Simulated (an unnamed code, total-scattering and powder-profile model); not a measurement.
## Local structure from G(r)

The sample is crystalline CaCrSiH. Simulated PDF in the usual small-box form: Gaussian pair peaks weighted by bi bj/⟨b⟩² (atomic numbers for X-rays), the baseline −4πρ₀r, resolution damping and a Fourier cut at Qmax. Settings: X-ray weights (bi = Z), Uiso Cr 0.0132, Ca 0.0115, Si 0.0126, H 0.0225 Å², Qmax 24 Å⁻¹, Qdamp 0.06 Å⁻¹, Qbroad 0.01 Å⁻¹, δ₂ 2 Å², r up to 15.0 Å.

```text
 1.00  -0.82   1.20  -0.98   1.40  -1.15   1.60  -1.31
 1.80  -1.39   2.00  -1.45   2.20  -1.23   2.40   0.87
 2.60  -0.59   2.80  -1.67   3.00   3.36   3.20   6.08
 3.40  -1.04   3.60  -2.71   3.80  -1.81   4.00  -0.11
 4.20   1.90   4.40   0.13   4.60  -0.33   4.80  -0.96
 5.00  -1.73   5.20   0.64   5.40  -0.35   5.60  -0.51
 5.80   2.38   6.00  -1.50   6.20  -0.72   6.40   2.61
 6.60   2.44   6.80   2.52   7.00  -2.65   7.20  -3.09
 7.40  -0.59   7.60   1.14   7.80  -1.55   8.00  -3.94
 8.20  -0.95   8.40   1.08   8.60   0.64   8.80   4.92
 9.00   5.44   9.20   1.31   9.40  -1.10   9.60  -3.06
 9.80  -3.23  10.00  -1.74  10.20  -1.67  10.40  -2.53
10.60   2.21  10.80   3.84  11.00  -0.07  11.20  -1.23
11.40  -0.40  11.60   0.83  11.80   4.27  12.00   1.54
12.20  -1.24  12.40  -2.03  12.60  -2.09  12.80  -2.99
13.00  -1.50  13.20   1.45  13.40   0.85  13.60   2.72
13.80   3.08  14.00  -0.58  14.20  -2.33  14.40  -1.61
14.60   0.60  14.80   0.88  15.00   1.41
```
(pairs of r in Å and G in Å⁻²)

Q: Which pairs make the first peaks, at what distances and how many?

| maximum (Å) | G (Å⁻²) | heaviest pairs near it |
| --- | --- | --- |
| 2.44 | 1.0 | Cr–Si 2.445 Å, 3 per Cr on average |
| 3.14 | 7.0 | Cr–Ca 3.140 Å, 6 per Cr on average; Ca–Si 3.140 Å, 6 per Ca on average |
| 4.22 | 1.9 | Cr–Cr 4.235 Å, 6 per Cr on average; Ca–Ca 4.235 Å, 6 per Ca on average; Si–Si 4.235 Å, 6 per Si on average |

Weights bi bj/⟨b⟩² an atom pair: Cr–Cr 2.65, Cr–Ca 2.21, Cr–Si 1.54, Cr–H 0.11, Ca–Ca 1.84, Ca–Si 1.29, Ca–H 0.09, Si–Si 0.90, Si–H 0.06, H–H 0.00.

Further pairs under 3.3 Å, not among the heaviest above: Cr–H 1.970 Å, 2 per Cr; Ca–H 2.445 Å, 3 per Ca; Si–H 3.140 Å, 6 per Si.

Some elements scatter nearly alike (Cr and Ca), so their split among the neighbours comes from the model, not from G(r).

Below the shortest distance G follows −4πρ₀r with ρ₀ = 0.0654 Å⁻³, a slope of -0.821 Å⁻³. The cut at Qmax adds ripples of period 2π/Qmax = 0.26 Å.

The structure:

Space group P-6m2 (no. 187), a = 4.2355 Å, c = 3.9395 Å.

| site | atom | x | y | z |
| --- | --- | --- | --- | --- |
| 1f | Cr | 2/3 | 1/3 | 1/2 |
| 1a | Ca | 0 | 0 | 0 |
| 1d | Si | 1/3 | 2/3 | 1/2 |
| 1e | H | 2/3 | 1/3 | 0 |

A made-up structure: cell and coordinates come from a PBEsol relaxation of a made-up starting structure.

Cost of the run (unnamed code, cell relaxation, PBEsol, spin-polarised, CaCrSiH, 4 atoms, k-mesh 8×8×6, cutoff 420 eV): 43 s of wall time on 4 threads of Arm Neoverse V1, shared host.

[Logs are printed without paths, hosts, clocks, repeated set-up lines and the standing remarks that a program may print on its own settings, such as how far it seeks lower states.]

[A formula made up here can match a known compound.]
